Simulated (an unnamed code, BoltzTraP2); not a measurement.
# NaLaTe2 (invented, CuAu-ordered zincblende type): deformation potentials from strained cells

Aim: how do the band edges of NaLaTe2 (invented, CuAu-ordered zincblende type) move and split under small strains? The cell was relaxed beforehand at this level; its volume lies 16.9 % under that of the starting entry.

Calculated with the unnamed code; DFT PBEsol, scalar-relativistic, plane waves, PAW.

## Step 1: The structure

Symmetry: P-4m2, No. 115, tetragonal system. Conventional cell: a = 5.008 Å, b = 5.008 Å, c = 7.169 Å, α = 90.00°, β = 90.00°, γ = 90.00°. Nearest to Na lie 4 Te at 3.10 Å. La has 4 Te at 3.06 Å nearest. Nearest to Te lie 2 La at 3.06 Å and 2 Na at 3.10 Å. Farther neighbours and most contacts between anions are not listed.

As a file:

```cif
data_structure
_symmetry_space_group_name_H-M 'P-4m2'
_symmetry_Int_Tables_number 115
_cell_length_a 5.0085
_cell_length_b 5.0085
_cell_length_c 7.1686
_cell_angle_alpha 90.000
_cell_angle_beta 90.000
_cell_angle_gamma 90.000
_cell_volume 179.82
loop_
_atom_site_label
_atom_site_type_symbol
_atom_site_symmetry_multiplicity
_atom_site_Wyckoff_symbol
_atom_site_fract_x
_atom_site_fract_y
_atom_site_fract_z
_atom_site_occupancy
Na1 Na 1 a 0.00000 0.00000 0.00000 1
La1 La 1 c 0.50000 0.50000 0.50000 1
Te1 Te 2 g 0.00000 0.50000 0.25402 1
```

## Step 2: Tight relaxation

The runs that follow take small differences, which need a base closer to rest than an ordinary relaxation gives.

Input file input.yaml:

```yaml
crystal:
  lattice:
    - [5.00846144, 0.0, 0.0]
    - [0.0, 5.00846144, 0.0]
    - [0.0, 0.0, 7.1685807815]
  atoms:
    - { symbol: Na, position: [0.0, 0.0, 0.0] }
    - { symbol: La, position: [0.5, 0.5, 0.5] }
    - { symbol: Te, position: [0.0, 0.5, 0.2540236538] }
    - { symbol: Te, position: [0.5, 0.0, 0.7459763462] }
kpoints:
  mp_grid: { grid: [6, 6, 4] }
hamiltonian:
  xc: pbesol
scf:
  occupations: { method: fixed }
output:
  forces: true
  stress: true
  eigenvalues: true
relax:
  adjacent_minimum: "off"
  f_tol: 0.001
  max_steps: 60
  cell: { stress_tol: 0.01 }
```

On the command line:

```sh
dft run input.yaml --threads 2 --pin off --max-ram 5120MiB --backend cpu --events-out ev --progress --plain --runs-dir out
```

Numbers of over 12 decimals in the logs are rounded to 6 here.

What it wrote:

```text
Engine: dft, x86_64-unknown-linux-gnu
Pseudopotentials: kind: paw
Pseudopotential: Na, paw, valence charge 9, recommended cutoff 420 eV (normal), Na.paw
Pseudopotential: La, paw, valence charge 11, recommended cutoff 420 eV (normal), La.paw
Pseudopotential: Te, paw, valence charge 16, recommended cutoff 420 eV (normal), Te.paw
Functional definition: PBEsol
  exchange = pbesol_x
[...]
F+E_penalty+E_count = -21444.33413628 eV   max|allowed force component| = 2.455e-4 eV/Å   (the final SCF, on the basis selected at the relaxed cell)
  cell:  # Å, volume = 179.8216 Å³
    - [5.00846144, 0.0, 0.0]
    - [0.0, 5.00846144, 0.0]
    - [0.0, 0.0, 7.1685807815]
  atoms:
    - { symbol: Na, position: [0.0, 0.0, 0.0] }
    - { symbol: La, position: [0.5, 0.5, 0.500000] }
    - { symbol: Te, position: [0.0, 0.5, 0.254024] }
    - { symbol: Te, position: [0.5, 0.0, 0.745976] }
[key lines of the parts left out:]
SCF converged after 7 iterations
Free energy (F): -21444.334136 eV
Fermi energy:    3.528253 eV
P = ⅓ Tr σ = -0.0017 GPa (-0.017 kbar)
```

The job ended after 6 s (2 threads of AMD EPYC 9R45, shared host; peak memory 0.56 GiB; 12 s of CPU time).

Little changed from the start: no atom moved by 0.005 Å and no cell edge by 0.1 %.

This step gave:

```
free energy                         : -21444.3341 eV
pressure                            : -0.001718 GPa
energy per atom                     : -5361.0835 eV
volume per atom                     : 44.96 Å³
VBM k                               : 0, 0, -0.5
CBM k                               : 0, 0, 0
gap on the ground-state mesh        : 2.130 eV
direct gap on the ground-state mesh : 2.289 eV
```

## Step 3: Curvature at the band edges

Central differences along 13 directions give the curvature at each extremum. Two step lengths are used, which the caption names.

input.yaml, the sections that differ from step 2:

```yaml
scf:
  occupations: { method: gaussian, width: 0.01 }
  n_extra_bands: 10
output:
  eigenvalues: true
  eigenstates:
    kpoints:
      - [0.0, 0.0, 0.0]
      - [0.006376971, 0.0, 0.0]
      - [0.0, 0.006376971, 0.0]
      - [0.0, 0.0, 0.009127321]
      - [0.0045092, 0.0045092, 0.0]
      - [0.0045092, -0.0045092, 0.0]
      - [0.0045092, 0.0, 0.00645399]
      - [0.0045092, 0.0, -0.00645399]
      [... 204 more points cut here ...]
checkpoint:
  read: start.run
  write: ck
  compress: false
  write_wavefunctions: false
  write_every: 100000
# crystal, kpoints, hamiltonian: as in step 2
# relax: removed
```

What it wrote:

```text
Warning: checkpoint.read: basis.xc_grid differs: saved 2, current 1 (points along each axis for each point of the dense box; where the key is left out runs that use forces, runs that use the stress, dielectric runs by a finite field, finite-displacement phonons, runs of phonons.displacement_patterns under a GGA or a meta-GGA, phonons by method: dfpt, dielectric runs by the response, runs on support functions, runs on [...]
[...]
--- Band table (eV; the first three rows and the last of 30) ---
  k-point 0: bands = [... 22 lower, 2.5835, 2.7088, 3.3692, 3.3692, 5.6584, 6.0588, 6.1361, 6.1847, ... 6 higher]
  k-point 1: bands = [... 22 lower, 2.5253, 2.5541, 3.4527, 3.4527, 5.8094, 6.0656, 6.1354, 6.1812, ... 6 higher]
  k-point 2: bands = [... 22 lower, 2.4757, 2.4757, 3.5283, 3.5283, 5.9284, 6.0867, 6.1346, 6.1774, ... 6 higher]
  k-point 29: bands = [... 22 lower, 2.5161, 2.7414, 3.1138, 3.1138, 6.0129, 6.0129, 6.0900, 6.1074, ... 6 higher]
[key lines of the parts left out:]
SCF converged after 3 iterations
Free energy (F): -21444.334169 eV
Fermi energy:    4.593350 eV
```

It took 16 s on 2 threads; peak memory 0.93 GiB.

This step gave:

- free energy: -21444.3342 eV
- gap: 2.130 eV
- least direct gap at the extrema: 2.289 eV

Principal masses from central differences at 0.008 and 0.03 1/Å; none where several bands meet, where no mass tensor could be fitted or where the gap at the point is too small for a parabola. Band extrema:

```
      band     point      k1      k2    k3  valleys in the zone  degeneracy  E - E_VBM (eV)  direct gap there (eV)  m1 (m_e)  m2 (m_e)  m3 (m_e)  DOS mass of one valley (m_e)  conductivity mass (m_e)  non-parabolicity (1/eV)
conduction         Γ       0       0     0                    1           1            2.13                  2.289     0.635     0.635     0.887                          0.71                    0.701                        -
conduction  Γ-M 0.77   0.384   0.384     0                    4           1           2.307                  2.624     0.922      1.55      1.88                          1.39                     1.32                        -
   valence         Z       0       0  -0.5                    1           2               0                    2.4         -         -         -                             -                        -                        -
   valence  Γ-M 0.68  0.3396  0.3396     0                    4           1         -0.3077                   2.63      1.98      2.64      3.08                          2.52                     2.48                        -
```

The refined gap is 2.130 eV, within a few meV of the value on the ground-state mesh. Spin–orbit coupling is left out, and with these heavy atoms it can move the edges and change the masses.

## Step 4: Strained cell: uniform, +0.5 %

Uniform scaling of the cell gives the volume potentials and the stiffness against it.

The cell differs from the one that the last finished run ended in (a 5.008 → 5.034 Å, b 5.008 → 5.034 Å, c 7.169 → 7.204 Å).

Input file input.yaml:

```yaml
crystal:
  lattice:
    - [5.0335037472, 0.0, 0.0]
    - [0.0, 5.0335037472, 0.0]
    - [0.0, 0.0, 7.2044236854]
  atoms:
    - { symbol: Na, position: [0.0, 0.0, 0.0] }
    - { symbol: La, position: [0.5, 0.5, 0.5] }
    - { symbol: Te, position: [0.0, 0.5, 0.2540236538] }
    - { symbol: Te, position: [0.5, 0.0, 0.7459763462] }
kpoints:
  mp_grid: { grid: [4, 4, 4] }
hamiltonian:
  xc: pbesol
scf:
  occupations: { method: gaussian, width: 0.01 }
  n_extra_bands: 8
output:
  forces: true
  stress: true
  eigenvalues: true
  eigenstates:
    kpoints:
      - [0.0, 0.0, 0.0]
      - [-0.384017601, -0.384017601, 0.0]
      - [-0.384017601, 0.384017601, 0.0]
      - [0.0, 0.0, 0.5]
  write_potential: true
  volumetric_format: npy
relax:
  adjacent_minimum: "off"
  f_tol: 0.002
  max_steps: 30
```

What it wrote:

```text
[...]
k-point 17: bands = [... 22 lower, 2.4320, 2.6260, 3.0015, 3.0015, 5.8910, 5.8910, 5.9466, 5.9649, ... 4 higher]
--- Relaxed structure (4 steps of the walk, 4 accepted, 0 SCFs on fresh bases) ---
  F+E_penalty+E_count = -21444.33018864 eV   max|allowed force component| = 1.369e-4 eV/Å
  atoms:
    - { symbol: Na, position: [0, 0.0, 0] }
    - { symbol: La, position: [0.5, 0.5, 0.500000] }
    - { symbol: Te, position: [0, 0.5, 0.256008] }
    - { symbol: Te, position: [0.5, 0.0, 0.743992] }
[key lines of the parts left out:]
SCF converged after 3 iterations
Free energy (F): -21444.330189 eV
Fermi energy:    4.468450 eV
P = ⅓ Tr σ = -0.2689 GPa (-2.689 kbar)
```

It took 7 s on 2 threads; peak memory 0.54 GiB.

Relaxation path:

```
step  energy less that of the first step (eV)  largest force component (eV/Å)
   1                                   0.0000                          0.0679
   2                                  -0.0007                          0.0365
   3                                  -0.0010                          0.0001
   4                                  -0.0010                          0.0001
```

The run keeps the 8 symmetry operations that it works with, so distortions that break them were not tested.

The atoms that moved most (Å):

```
atom     dx     dy      dz  length
 Te3  0.000  0.000   0.014   0.014
 Te4  0.000  0.000  -0.014   0.014
```

The relaxed structure:

```
Na La Te
1.0
     5.03350    0.00000    0.00000
     0.00000    5.03350    0.00000
     0.00000    0.00000    7.20442
Na La Te
1 1 2
Direct
  0.00000 0.00000 0.00000
  0.50000 0.50000 0.50000
  0.00000 0.50000 0.25601
  0.50000 0.00000 0.74399
```

A gap read on the k-mesh alone can miss the band edges.

From the run's Fermi level; bands 1 to 26 are filled. Levels at the listed points:

```
    k1      k2   k3  band 24 (eV)  band 25 (eV)  band 26 (eV)  band 27 (eV)  band 28 (eV)  band 29 (eV)
     0       0    0        -1.876        -1.212        -1.212         1.063         1.455         1.522
-0.384  -0.384    0        -1.635        -1.567         -1.38         1.247         1.354         1.508
-0.384   0.384    0        -1.635        -1.567         -1.38         1.247         1.354         1.508
     0       0  0.5        -2.104        -1.063        -1.063         1.324         1.477         1.521
```

The pressure is -0.27 GPa.

## Step 5: Strained cell: uniform, -0.5 %

The same strain reversed: the difference of the two runs gives the linear term.

The cell differs from the one that the last finished run ended in (a 5.034 → 4.983 Å, b 5.034 → 4.983 Å, c 7.204 → 7.133 Å).

Changes to input.yaml since step 4:

```diff
@@ -2,5 +2,5 @@
   lattice:
-    - [5.0335037472, 0.0, 0.0]
-    - [0.0, 5.0335037472, 0.0]
-    - [0.0, 0.0, 7.2044236854]
+    - [4.9834191328, 0.0, 0.0]
+    - [0.0, 4.9834191328, 0.0]
+    - [0.0, 0.0, 7.1327378776]
   atoms:
```

What it wrote:

```text
[...]
Crystal: 4 atoms, lattice volume = 177.138 Å³
Basis set: ecut = 420 eV, 3483 PW (Γ), exchange–correlation on 72×72×96 points (8 copies of the dense FFT grid, shifted against one another)
Bands: 34, of which v1, the nominal top of the filled ones, is band 26 counted from 1 (25 counted from 0)
Symmetry: 8 space group operations
[...]
k-point 17: bands = [... 22 lower, 2.6035, 2.8602, 3.2298, 3.2298, 6.1383, 6.1383, 6.2370, 6.2534, ... 4 higher]
--- Relaxed structure (4 steps of the walk, 4 accepted, 0 SCFs on fresh bases) ---
  F+E_penalty+E_count = -21444.33009546 eV   max|allowed force component| = 1.627e-4 eV/Å
  atoms:
    - { symbol: Na, position: [0, 0.0, 0.0] }
    - { symbol: La, position: [0.5, 0.5, 0.5] }
    - { symbol: Te, position: [0, 0.5, 0.252005] }
    - { symbol: Te, position: [0.5, 0.0, 0.747995] }
[key lines of the parts left out:]
SCF converged after 4 iterations
Free energy (F): -21444.330095 eV
Fermi energy:    4.722146 eV
P = ⅓ Tr σ = 0.2900 GPa (2.900 kbar)
```

It took 6.7 s on 2 threads; peak memory 0.53 GiB.

The steps of the relaxation:

```
step  energy less that of the first step (eV)  largest force component (eV/Å)
   1                                   0.0000                          0.0735
   2                                  -0.0006                          0.0472
   3                                  -0.0011                          0.0002
   4                                  -0.0011                          0.0002
```

The run keeps the 8 symmetry operations that it works with, so distortions that break them were not tested.

The atoms that moved most (Å):

```
atom     dx     dy      dz  length
 Te4  0.000  0.000   0.014   0.014
 Te3  0.000  0.000  -0.014   0.014
```

Final coordinates:

```cif
data_structure
_symmetry_space_group_name_H-M 'P 1'
_symmetry_Int_Tables_number 1
_cell_length_a 4.9834
_cell_length_b 4.9834
_cell_length_c 7.1327
_cell_angle_alpha 90.000
_cell_angle_beta 90.000
_cell_angle_gamma 90.000
_cell_volume 177.14
loop_
_atom_site_label
_atom_site_type_symbol
_atom_site_fract_x
_atom_site_fract_y
_atom_site_fract_z
_atom_site_occupancy
Na1 Na 0.00000 0.00000 0.00000 1
La2 La 0.50000 0.50000 0.50000 1
Te3 Te 0.00000 0.50000 0.25201 1
Te4 Te 0.50000 0.00000 0.74799 1
```

From the run's Fermi level; bands 1 to 26 are filled. Levels at the listed points:

```
    k1      k2   k3  band 24 (eV)  band 25 (eV)  band 26 (eV)  band 27 (eV)  band 28 (eV)  band 29 (eV)
     0       0    0        -1.892        -1.237        -1.237         1.066         1.474         1.563
-0.384  -0.384    0        -1.659        -1.582        -1.384         1.236         1.351         1.545
-0.384   0.384    0        -1.659        -1.582        -1.384         1.236         1.351         1.545
     0       0  0.5        -2.131        -1.066        -1.066         1.345         1.509         1.562
```

The pressure is 0.29 GPa.

From the first step to the last the energy fell by 0.001 eV, and the largest move was 0.014 Å (Te4 and 1 other atom alike).

## Step 6: Strained cell: along x, +0.5 %

A stretch along x gives the potentials and stresses for that axis.

The cell differs from the one that the last finished run ended in (a 4.983 → 5.034 Å, b 4.983 → 5.008 Å, c 7.133 → 7.169 Å).

Changes to input.yaml since step 5:

```diff
@@ -2,5 +2,5 @@
   lattice:
-    - [4.9834191328, 0.0, 0.0]
-    - [0.0, 4.9834191328, 0.0]
-    - [0.0, 0.0, 7.1327378776]
+    - [5.0335037472, 0.0, 0.0]
+    - [0.0, 5.00846144, 0.0]
+    - [0.0, 0.0, 7.1685807815]
   atoms:
```

What it wrote:

```text
[...]
Crystal: 4 atoms, lattice volume = 180.721 Å³
Basis set: ecut = 420 eV, 3555 PW (Γ), exchange–correlation on 72×72×96 points (8 copies of the dense FFT grid, shifted against one another)
Bands: 34, of which v1, the nominal top of the filled ones, is band 26 counted from 1 (25 counted from 0)
Symmetry: 4 space group operations
[...]
k-point 26: bands = [... 22 lower, 2.4887, 2.7001, 3.0730, 3.0821, 5.9715, 5.9745, 6.0406, 6.0574, ... 4 higher]
--- Relaxed structure (4 steps of the walk, 3 accepted, 0 SCFs on fresh bases) ---
  F+E_penalty+E_count = -21444.33214429 eV   max|allowed force component| = 8.428e-4 eV/Å
  atoms:
    - { symbol: Na, position: [0, 0, -0.000592833] }
    - { symbol: La, position: [0.5, 0.500000, 0.499444] }
    - { symbol: Te, position: [0, 0.500000, 0.255224] }
    - { symbol: Te, position: [0.5, 0, 0.745924] }
[key lines of the parts left out:]
SCF converged after 5 iterations
Free energy (F): -21444.332144 eV
Fermi energy:    4.556446 eV
P = ⅓ Tr σ = -0.0940 GPa (-0.940 kbar)
```

It took 9.7 s on 2 threads; peak memory 0.56 GiB.

Step by step:

```
step  energy less that of the first step (eV)  largest force component (eV/Å)
   1                                   0.0000                          0.0539
   2                                   0.0001                          0.0760
   3                                  -0.0003                          0.0100
   4                                  -0.0003                          0.0008
```

Relaxation step 2 was tried and not accepted.

Forces are held to the 4 operations that the run works with; a distortion that breaks them can't arise in this run.

The relaxed structure:

```xyz
4
Lattice="5.0335 0.0000 0.0000 0.0000 5.0085 0.0000 0.0000 0.0000 7.1686" Properties=species:S:1:pos:R:3 pbc="T T T"
Na    0.0000    0.0000   -0.0042
La    2.5168    2.5042    3.5803
Te    0.0000    2.5042    1.8296
Te    2.5168    0.0000    5.3472
```

From the run's Fermi level; bands 1 to 26 are filled. Levels at the listed points:

```
    k1      k2   k3  band 24 (eV)  band 25 (eV)  band 26 (eV)  band 27 (eV)  band 28 (eV)  band 29 (eV)
     0       0    0        -1.883         -1.24        -1.215         1.061         1.457          1.53
-0.384  -0.384    0        -1.645        -1.579        -1.383         1.237         1.348         1.514
-0.384   0.384    0        -1.645        -1.579        -1.383         1.237         1.348         1.514
     0       0  0.5        -2.112        -1.081        -1.061         1.327         1.483         1.528
```

## Step 7: Strained cell: along x, -0.5 %

The same strain reversed: the difference of the two runs gives the linear term.

The cell differs from the one that the last finished run ended in (a 5.034 → 4.983 Å).

Changes to input.yaml since step 6:

```diff
@@ -2,3 +2,3 @@
   lattice:
-    - [5.0335037472, 0.0, 0.0]
+    - [4.9834191328, 0.0, 0.0]
     - [0.0, 5.00846144, 0.0]
```

What it wrote:

```text
[...]
Crystal: 4 atoms, lattice volume = 178.922 Å³
Basis set: ecut = 420 eV, 3539 PW (Γ), exchange–correlation on 72×72×96 points (8 copies of the dense FFT grid, shifted against one another)
Bands: 34, of which v1, the nominal top of the filled ones, is band 26 counted from 1 (25 counted from 0)
Symmetry: 4 space group operations
[...]
k-point 26: bands = [... 22 lower, 2.5450, 2.7844, 3.1465, 3.1560, 6.0530, 6.0556, 6.1400, 6.1544, ... 4 higher]
--- Relaxed structure (4 steps of the walk, 3 accepted, 0 SCFs on fresh bases) ---
  F+E_penalty+E_count = -21444.33215922 eV   max|allowed force component| = 1.085e-3 eV/Å
  atoms:
    - { symbol: Na, position: [0, 0, 0.00064387] }
    - { symbol: La, position: [0.5, 0.500000, 0.500535] }
    - { symbol: Te, position: [0, 0.500000, 0.252755] }
    - { symbol: Te, position: [0.5, 0, 0.746066] }
[key lines of the parts left out:]
SCF converged after 5 iterations
Free energy (F): -21444.332159 eV
Fermi energy:    4.642118 eV
P = ⅓ Tr σ = 0.0959 GPa (0.959 kbar)
```

Elapsed: 9.4 s, on 2 threads; peak memory 0.57 GiB; 18 s of CPU time.

Relaxation path:

```
step  energy less that of the first step (eV)  largest force component (eV/Å)
   1                                   0.0000                          0.0563
   2                                   0.0001                          0.0821
   3                                  -0.0004                          0.0126
   4                                  -0.0004                          0.0011
```

Relaxation step 2 was tried and not accepted.

Forces are held to the 4 operations that the run works with; a distortion that breaks them can't arise in this run.

The relaxed structure:

```cif
data_structure
_symmetry_space_group_name_H-M 'P 1'
_symmetry_Int_Tables_number 1
_cell_length_a 4.9834
_cell_length_b 5.0085
_cell_length_c 7.1686
_cell_angle_alpha 90.000
_cell_angle_beta 90.000
_cell_angle_gamma 90.000
_cell_volume 178.92
loop_
_atom_site_label
_atom_site_type_symbol
_atom_site_fract_x
_atom_site_fract_y
_atom_site_fract_z
_atom_site_occupancy
Na1 Na 0.00000 0.00000 0.00064 1
La2 La 0.50000 0.50000 0.50053 1
Te3 Te 0.00000 0.50000 0.25276 1
Te4 Te 0.50000 0.00000 0.74607 1
```

From the run's Fermi level; bands 1 to 26 are filled. Levels at the listed points:

```
    k1      k2   k3  band 24 (eV)  band 25 (eV)  band 26 (eV)  band 27 (eV)  band 28 (eV)  band 29 (eV)
     0       0    0        -1.895        -1.244        -1.218         1.058         1.463         1.544
-0.384  -0.384    0        -1.653        -1.587        -1.391         1.236         1.347         1.528
-0.384   0.384    0        -1.653        -1.587        -1.391         1.236         1.347         1.528
     0       0  0.5        -2.118        -1.079        -1.058         1.332         1.493         1.543
```

[end of part 1 of 2]

[Launcher and loader lines and one remark on files are left out of these logs.]

[Logs are printed without paths, hosts, clocks, repeated set-up lines and the standing remarks that a program may print on its own settings, such as how far it seeks lower states.]

[Hosts, paths, dates, database ids (printed as entryN), source tags and the programs' standing remarks are cut or masked in the printed files.]
